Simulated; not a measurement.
# GdZn (Pm-3m): from the cell to its phonons

Wanted: phonon frequencies of GdZn (Pm-3m) and what follows from them.

Main program and level: unnamed code; DFT PBEsol, scalar-relativistic, plane waves, PAW.

Most raw output is cut from this account.

The database entry behind the starting cell differs from later determinations by our own check (about 0.4 % long), so it need not match the best structure at ambient conditions.

In doubt: warnings of the run leave room for a lower electronic state (steps 3, 4), so energies may not be the lowest and differences between runs may mislead.

### 1. Starting point

It takes space group Pm-3m (No. 221, cubic). Conventional cell: a = 3.618 Å, b = 3.618 Å, c = 3.618 Å, α = 90.00°, β = 90.00°, γ = 90.00°. Nearest to Gd lie 8 Zn at 3.13 Å. Zn has 8 Gd at 3.13 Å nearest. Farther neighbours are not listed.

### 2. A magnetic order at the starting cell, 2 atoms

Phonons depend on the magnetic state, so simple orders are compared first, at the starting cell. This run starts ferromagnetic.

Input file input.yaml:

```yaml
crystal:
  lattice:
    - [3.618, 0.0, 0.0]
    - [0.0, 3.618, 0.0]
    - [0.0, 0.0, 3.618]
  atoms:
    - { symbol: Gd, position: [0.0, 0.0, 0.0], spin: 7.0 }
    - { symbol: Zn, position: [0.5, 0.5, 0.5] }
kpoints:
  mp_grid: { grid: [8, 8, 8] }
hamiltonian:
  xc: pbesol
scf:
  occupations: { method: gaussian, width: 0.05 }
  max_iter: 100
output:
  forces: true
  stress: true
  eigenvalues: true
  populations: true
magnetization:
  spin_polarized: true
```

On the command line:

```console
$ dft run input.yaml --threads 8 --pin off --max-ram 14336MiB --backend cpu --events-out ev --progress --plain --runs-dir out
```

Elapsed: 1.4 s, on 8 threads of Intel Xeon 6975P-C (Granite Rapids), shared host; peak memory 0.47 GiB.

Numbers from this step:

* magnetization: 7.423 μB
* absolute magnetization: 7.433 μB
* site moments: 7.115, 0.02810 μB
* pressure: -3.652 GPa
* volume per atom: 23.68 Å³
* gap on the k-mesh: 0 eV

The cell carries a net spin moment of 7.42 μB and an absolute one of 7.43 μB.

### 3. A magnetic order at the starting cell, 4 atoms

Phonons depend on the magnetic state, so simple orders are compared first, at the starting cell. This run starts antiferromagnetic, q = (0.5, 0.5, 0.5).

System of this step: GdZn (Pm-3m). Symmetry: Pm-3m, No. 221, cubic system. Conventional cell: a = 3.618 Å, b = 3.618 Å, c = 3.618 Å, α = 90.00°, β = 90.00°, γ = 90.00°. Nearest to Gd lie 8 Zn at 3.13 Å. Nearest to Zn lie 8 Gd at 3.13 Å. Farther neighbours are not listed.

input.yaml, the sections that differ from step 2:

```yaml
crystal:
  lattice:
    - [3.618, 3.618, 0.0]
    - [3.618, 0.0, 3.618]
    - [3.618, 0.0, -3.618]
  atoms:
    - { symbol: Gd, position: [0.0, 0.0, 0.0], spin: 7.0 }
    - { symbol: Gd, position: [0.0, 0.5, 0.5], spin: -7.0 }
    - { symbol: Zn, position: [0.5, 0.25, 0.75] }
    - { symbol: Zn, position: [0.5, 0.75, 0.25] }
# kpoints, hamiltonian, scf, output, magnetization: as in step 2
```

The job ended after 2.4 s (8 threads; peak memory 0.7 GiB).

The cell carries a net spin moment of 0.00 μB and an absolute one of 14.28 μB, so the moments cancel.

### 4. A magnetic order at the starting cell, 4 atoms (run 2)

Phonons depend on the magnetic state, so simple orders are compared first, at the starting cell. This run starts antiferromagnetic, q = (0, 0, 0.5).

input.yaml, the sections that differ from step 3:

```yaml
crystal:
  lattice:
    - [3.618, 0.0, 0.0]
    - [0.0, 3.618, 0.0]
    - [0.0, 0.0, 7.236]
  atoms:
    - { symbol: Gd, position: [0.0, 0.0, 0.0], spin: 7.0 }
    - { symbol: Gd, position: [0.0, 0.0, 0.5], spin: -7.0 }
    - { symbol: Zn, position: [0.5, 0.5, 0.25] }
    - { symbol: Zn, position: [0.5, 0.5, 0.75] }
kpoints:
  mp_grid: { grid: [8, 8, 4] }
# hamiltonian, scf, output, magnetization: as in step 3
```

Elapsed: 2.8 s, on 8 threads; peak memory 0.76 GiB; 16 s of CPU time.

The cell carries a net spin moment of 0.00 μB and an absolute one of 14.64 μB, so the moments cancel.

### 5. The orders compared

An antiferromagnetic start is carried into the relaxation if it ends more than 3 meV per atom below the ferromagnetic start.

This step gave:

| Property | Result |
| --- | --- |
| start carried on | ferromagnetic |

Orders, by row:

```
                        starting order  atoms  energy from the first start (meV/atom)  largest moment (μB)  gap on mesh (eV)  net moment of the cell (μB)  order kept
                         ferromagnetic      2                                       0                 7.11                 0                         7.42         yes
antiferromagnetic, q = (0.5, 0.5, 0.5)      4                                    25.2                    7                 0                            0         yes
    antiferromagnetic, q = (0, 0, 0.5)      4                                    13.5                 7.07                 0                            0         yes
```

The start carried on is the ferromagnetic one.

### 6. Relaxation

The cell and atoms are relaxed, since residual forces and stress would shift the frequencies.

System of this step: GdZn (Pm-3m). Symmetry: Pm-3m, No. 221, cubic system. The conventional cell has a = 3.618 Å, b = 3.618 Å, c = 3.618 Å, α = 90.00°, β = 90.00°, γ = 90.00°. Nearest to Gd lie 8 Zn at 3.13 Å. Nearest to Zn lie 8 Gd at 3.13 Å. Farther neighbours are not listed.

Input file input.yaml:

```yaml
crystal:
  lattice:
    - [3.618, 0.0, 0.0]
    - [0.0, 3.618, 0.0]
    - [0.0, 0.0, 3.618]
  atoms:
    - { symbol: Gd, position: [0.0, 0.0, 0.0], spin: 7.86 }
    - { symbol: Zn, position: [0.5, 0.5, 0.5] }
kpoints:
  mp_grid: { grid: [12, 12, 12] }
hamiltonian:
  xc: pbesol
scf:
  occupations: { method: gaussian, width: 0.1 }
output:
  forces: true
  stress: true
  eigenvalues: true
  populations: true
  write_density: true
  write_potential: true
  elf: true
  volumetric_format: npy
magnetization:
  spin_polarized: true
relax:
  adjacent_minimum: "off"
  f_tol: 0.005
  max_steps: 80
  cell: { stress_tol: 0.05 }
```

It took 6.5 s on 8 threads; peak memory 0.58 GiB.

Step by step:

```
step  energy less that of the first step (eV)  largest force component (eV/Å)  pressure (GPa)  volume (Å³)
   1                                   0.0000                          0.0000           -3.62        47.36
   2                                  -0.0368                          0.0000            0.93        43.59
   3                                  -0.0384                          0.0000           -0.10        44.31
   4                                  -0.0384                          0.0000            0.00        44.24
  5*                                  -0.0376                          0.0000           -0.01        44.24
```

Relaxation steps marked * repeat the geometry before them on a plane-wave basis chosen anew for their cell, so energy and pressure can jump there.

The run keeps the 48 symmetry operations that it works with, so distortions that break them were not tested.

```
conventional cell, symmetrised  before  after  change
                         a (Å)   3.618  3.537  -2.2 %
                         b (Å)   3.618  3.537  -2.2 %
                         c (Å)   3.618  3.537  -2.2 %
              volume (Å³/atom)   23.68  22.12  -6.6 %
```

The relaxed structure:

```xyz
2
Lattice="3.5366 0.0000 0.0000 0.0000 3.5366 0.0000 0.0000 0.0000 3.5366" Properties=species:S:1:pos:R:3 pbc="T T T"
Gd    0.0000    0.0000    0.0000
Zn    1.7683    1.7683    1.7683
```

This step gave:

```yaml
magnetization: 7.441 μB
absolute_magnetization: 7.452 μB
site_moments: 7.119, 0.02713 μB
pressure: -0.01041 GPa
volume_per_atom: 22.12 Å³
```

Spin density in the ac plane at fractional y = 0.500, with atoms of Zn within 0.2 Å of it.

Values in e/Å³, 14 rows by 14 columns, each cell a mean:
```
 0.031  0.028  0.022  0.015  0.009  0.006  0.004  0.004  0.005  0.007  0.011  0.017  0.023  0.029
 0.025  0.023  0.018  0.012  0.007  0.004  0.003  0.002  0.003  0.005  0.008  0.013  0.019  0.023
 0.018  0.016  0.013  0.008  0.005  0.002  0.000 -0.001  0.000  0.002  0.006  0.010  0.013  0.017
 0.011  0.010  0.008  0.005  0.001 -0.001 -0.002 -0.002 -0.002 -0.001  0.002  0.006  0.008  0.011
 0.007  0.006  0.004  0.002 -0.001 -0.002  0.002  0.006  0.001 -0.002 -0.001  0.002  0.005  0.007
 0.005  0.004  0.002  0.000 -0.002  0.002  0.018  0.031  0.014  0.001 -0.002  0.000  0.003  0.005
 0.005  0.004  0.002 -0.001 -0.001  0.008  0.038  0.063  0.031  0.006 -0.002 -0.001  0.002  0.004
 0.005  0.004  0.002 -0.001 -0.002  0.004  0.022  0.038  0.018  0.002 -0.002  0.000  0.003  0.004
 0.007  0.006  0.004  0.001 -0.001 -0.001  0.004  0.008  0.002 -0.002 -0.001  0.002  0.004  0.006
 0.010  0.009  0.007  0.004  0.001 -0.001 -0.002 -0.001 -0.002 -0.001  0.001  0.005  0.007  0.009
 0.016  0.015  0.011  0.007  0.004  0.001 -0.001 -0.001  0.000  0.002  0.005  0.008  0.012  0.015
 0.024  0.021  0.017  0.011  0.007  0.004  0.002  0.002  0.002  0.004  0.008  0.013  0.018  0.022
 0.030  0.027  0.021  0.015  0.009  0.006  0.004  0.004  0.004  0.006  0.010  0.016  0.023  0.028
 0.033  0.030  0.024  0.016  0.010  0.007  0.005  0.005  0.005  0.007  0.011  0.018  0.025  0.031
```
Columns run along a (3.5 Å), rows up along c (3.5 Å). Atoms in or near the plane, at fractional coordinates: Zn at (0.50, 0.50).

ELF in the ac plane at fractional y = 0.500, with atoms of Zn within 0.2 Å of it. It is the smooth field of the valence electrons, not physical close to the nuclei.

Ten even steps from '0' (0.00) to '9' (0.50), each cell a mean:
```
23468999987543
34577777777654
55676555567765
77765443445777
98754311134678
99743100014579
99643000013579
99643100014579
98754210134579
78765433345678
56776544456776
44577766777654
33468899987543
23457999997532
```
Columns run along a (3.5 Å), rows up along c (3.5 Å). Atoms in or near the plane, at fractional coordinates: Zn at (0.50, 0.50).

Electrostatic potential energy in the ac plane at fractional y = 0.500, with atoms of Zn within 0.2 Å of it. With pseudopotentials it is smooth inside the atoms' cores, unlike the true potential.

Ten even steps from '_' (-29 eV) to '@' (16 eV), each cell a mean:
```
@@@@@@@@@@@@@@@@@@@@@@@@@@@@
@@@@@@@@@@@@@@@@@@@@@@@@@@@@
@@@@@@@@@@@@%%%%%%@@@@@@@@@@
@@@@@@@@%%**++==++##%%@@@@@@
@@@@@@%%**--....::==##@@@@@@
@@@@@@%%==..______::++%%@@@@
@@@@@@##--..______..==%%@@@@
@@@@@@%%==..______..++%%@@@@
@@@@@@%%**--......--**@@@@@@
@@@@@@@@%%**==--==**%%@@@@@@
@@@@@@@@@@%%%%##%%%%@@@@@@@@
@@@@@@@@@@@@@@@@@@@@@@@@@@@@
@@@@@@@@@@@@@@@@@@@@@@@@@@@@
@@@@@@@@@@@@@@@@@@@@@@@@@@@@
```
Columns run along a (3.5 Å; values clipped at the 3rd and 97th percentile), rows up along c (3.5 Å). Atoms in or near the plane, at fractional coordinates: Zn at (0.50, 0.50).

In this step the volume went from 23.68 to 22.12 Å³/atom.

### 7. Relaxing to small forces for the phonons

Phonons need a cell at rest on their own settings, so the relaxation is repeated with tight tolerances on forces and stress on the k mesh and occupations of the first response run.

Input file input.yaml:

```yaml
crystal:
  lattice:
    - [3.5366370571, 0.0, 0.0]
    - [0.0, 3.5366370571, 0.0]
    - [0.0, 0.0, 3.5366370571]
  atoms:
    - { symbol: Gd, position: [0.0, 0.0, 0.0], spin: 7.83 }
    - { symbol: Zn, position: [0.5, 0.5, 0.5] }
kpoints:
  mp_grid: { grid: [12, 12, 12] }
hamiltonian:
  xc: pbesol
scf:
  occupations: { method: gaussian, width: 0.15 }
output:
  forces: true
  stress: true
  eigenvalues: true
  populations: true
magnetization:
  spin_polarized: true
relax:
  adjacent_minimum: "off"
  f_tol: 0.001
  max_steps: 60
  cell: { stress_tol: 0.01 }
```

Wall time 4.3 s (8 threads); peak memory 0.57 GiB.

Little changed from the start: no atom moved by 0.005 Å and no cell edge by 0.1 %.

This step gave:

| Quantity | Value |
| --- | --- |
| magnetization | 7.434 μB |
| absolute magnetization | 7.446 μB |
| site moments | 7.116, 0.02607 μB |
| pressure | -0.004711 GPa |

The forces vanish by symmetry and the pressure is -0.005 GPa, within the tolerances set. The cell now holds 22.12 Å³/atom.

### 8. Linear response at the zone centre

The zone centre comes first: it holds the modes that light can see, as far as symmetry allows. No field response is asked, since the mesh shows no gap.

input.yaml, the sections that differ from step 7:

```yaml
crystal:
  lattice:
    - [3.5369714158, 0.0, 0.0]
    - [0.0, 3.5369714158, 0.0]
    - [0.0, 0.0, 3.5369714158]
  atoms:
    - { symbol: Gd, position: [0.0, 0.0, 0.0], spin: 7.83 }
    - { symbol: Zn, position: [0.5, 0.5, 0.5] }
output:
  eigenvalues: true
  populations: true
phonons:
  method: dfpt
# kpoints, hamiltonian, scf, magnetization: as in step 7
# relax: removed
```

Elapsed: 15 s, on 8 threads; peak memory 1.3 GiB; 84 s of CPU time.

Numbers from this step:

```
sum-rule residual before enforcement                    : 3.72e-5 eV/Å²
point group                                             : m-3m
highest optical mode at the zone centre (no LO-TO term) : 134.5 cm⁻¹
lowest optical zone-centre mode                         : 134.5 cm⁻¹
```

Patterns of degenerate modes are one choice out of their space. The modes at Γ (shares of kinetic energy by element, %):

```
mode  frequency (cm⁻¹)  symmetry  Gd %  Zn %
   1               0.0  acoustic    71    29
   2               0.0  acoustic    71    29
   3               0.0  acoustic    71    29
   4             134.5       T1u    29    71
   5             134.5       T1u    29    71
   6             134.5       T1u    29    71
```

Displacements in mode 6 (134.5 cm⁻¹), the largest set to 1:
```
Gd1  0.00  0.00 -0.42
Zn2  0.00  0.00  1.00
```

Before it was imposed, the acoustic sum rule was missed by 3.7e-5 eV/Å². Small misses are needed for a sound result but don't prove that mesh and cutoff are converged. The lowest optical mode is real, 134 cm⁻¹.

(Continued in part 2 of 2.)

[Logs are printed without paths, hosts, clocks, repeated set-up lines and the standing remarks that a program may print on its own settings, such as how far it seeks lower states.]

[Hosts, paths, dates, database ids (printed as entryN), source tags and the programs' standing remarks are cut or masked in the printed files.]
